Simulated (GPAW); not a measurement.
An input for GPAW 26.7.0 (MgBr2 (2H monolayer)):

```python
import json
import numpy as np
from gpaw.mpi import world
from gpaw.response.g0w0 import G0W0

gw = G0W0('full.gpw',
    filename='gw',
    kpts=[0],
    bands=(10, 14),
    ecut=80.0,
    truncation='2D',
    integrate_gamma='sphere',
    q0_correction=True,
    frequencies={'type': 'nonlinear', 'domega0': 0.15, 'omega2': 15.0},
    eta=0.1,
    nblocksmax=True,
    ecut_extrapolation=True)
gw.calculate()
res = {mode: {k: v for k, v in r.items() if k != 'sigma_eskwn'}
       for mode, r in gw.all_results.items()}

if world.rank == 0:
    with open('result.json', 'w') as f:
        json.dump(res, f, default=lambda x: x.tolist())
```

```sh
mpirun -n 8 gpaw python run.py
```

The stored states that it reads are on a 9×9×1 mesh. The cell holds 3 atoms: 1 Mg and 2 Br. Its edges and angles: a = 3.776 Å, b = 3.776 Å, c = 14.300 Å, α = 90.0°, β = 90.0°, γ = 120.0°. Vacuum lies along c.

**Question.** How long will it take on 8 MPI ranks of Arm Neoverse V2, shared host, and how much memory?

It took 5.6 min; on shared hardware allow 2.8 min to 11 min. Peak host memory was 3.8 GiB.

The screening grows as filled bands × empty bands × pairs of k points, times the square of the screening basis for the matrix.

[Paths, hosts, dates, memory and timing lines, banners, echoed tables and standing remarks are left out of the program output.]

[Logs are printed without paths, hosts, clocks, repeated set-up lines and the standing remarks that a program may print on its own settings, such as how far it seeks lower states.]

[Runs of the session that timed out or met a known fault of the program may be left out.]

[Hosts, paths, dates, database ids (printed as entryN), source tags and the programs' standing remarks are cut or masked in the printed files.]
